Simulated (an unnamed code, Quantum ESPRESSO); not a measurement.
# Equation of state of rock salt SrO

How stiff is rock salt SrO under hydrostatic load? Each row scales the relaxed cell evenly and relaxes the atoms. The phase is followed to these pressures whether or not it stays the stable one.

Calculated with the unnamed code, PBEsol, PAW files of the set soft_1, cutoff 600 eV, Fermi–Dirac smearing 0.02 eV, k-mesh 9×9×9, no spin polarisation, no spin-orbit coupling.

Reference cell, relaxed at zero pressure with PBEsol (Fm-3m): a = 3.6222 Å, b = 3.6222 Å, c = 3.6222 Å, α = 60.00°, β = 60.00°, γ = 60.00°.

```
atom       x       y       z
  Sr  0.0000  0.0000  0.0000
   O  0.5000  0.5000  0.5000
```

```
V (Å³/atom)    V/V0  P (GPa)  E − E0 (meV/atom)
    15.7941  0.9400    6.683               19.8
    16.1301  0.9600    4.202                8.5
    16.4662  0.9800    1.983                2.0
    17.1383  1.0200   −1.781                1.9
    17.4743  1.0400   −3.372                7.3
```

V0 = 16.8022 Å³ an atom, where the residual pressure P0 is −0.003 GPa. **Question.** Fit the Birch–Murnaghan law and give the pressure and the energy at V = 17.8103 Å³ an atom, a row left out above.

With the Eulerian strain f = ½[(V0/V)^(2/3) − 1] and F = (P − P0)/[3f(1 + 2f)^(5/2)], the third-order law is the line F = B0 + (3/2) B0 (B′ − 4) f.

```csv
f,F (GPa)
0.02106,95.47
0.01379,94.93
0.00678,94.42
−0.00656,93.40
−0.01290,92.90
```

A straight line through the 5 rows: the means are 0.004434 for f and 94.224 for F, Σ(Δx)² = 0.0007908 and ΣΔxΔy = 0.05979, so the slope is 0.05979/0.0007908 = 75.608 and the intercept 94.224 − (75.608)(0.004434) = 93.889.

Hence B0 = 93.9 GPa and B′ = 4 + (75.6)/(1.5 × 93.9) = 4.54. For the withheld volume f = −0.01905, F = 92.45 GPa and P = −4.80 GPa, an extrapolation past the fitted rows. The run itself gives −4.80 GPa, so the estimate misses by 0.00 GPa, a rounding's worth.

Integrating the same law gives E − E0 = (9/2) B0 V0 f²[1 + (B′ − 4) f] + P0(V0 − V), with 1 GPa Å³ = 6.2415 meV: 15.9 meV an atom. The run itself gives 15.9 meV, so the estimate misses by 0.0 meV, a rounding's worth.

The same fit over all rows at other levels or in other programs gives B0 = 94 GPa with PBEsol (Quantum ESPRESSO, GBRV).

Wall times in the study that this comes from, which may hold more runs than are used here (PBEsol, SrO, 2 atoms, k-mesh 9×9×9), on shared hosts:

| program | run | cutoff | hardware | runs | wall time |
| --- | --- | --- | --- | --- | --- |
| unnamed code | cell relaxation | 600 eV | 8 threads of Arm Neoverse V1 | 1 | 2.1 s |
| unnamed code | relaxation of atoms and bands | 600 eV | 8 threads of Arm Neoverse V1 | 7 | 1.1 to 1.4 s each |

[Logs are printed without paths, hosts, clocks, repeated set-up lines and the standing remarks that a program may print on its own settings, such as how far it seeks lower states.]

[This study's Quantum ESPRESSO runs used version 7.5.]
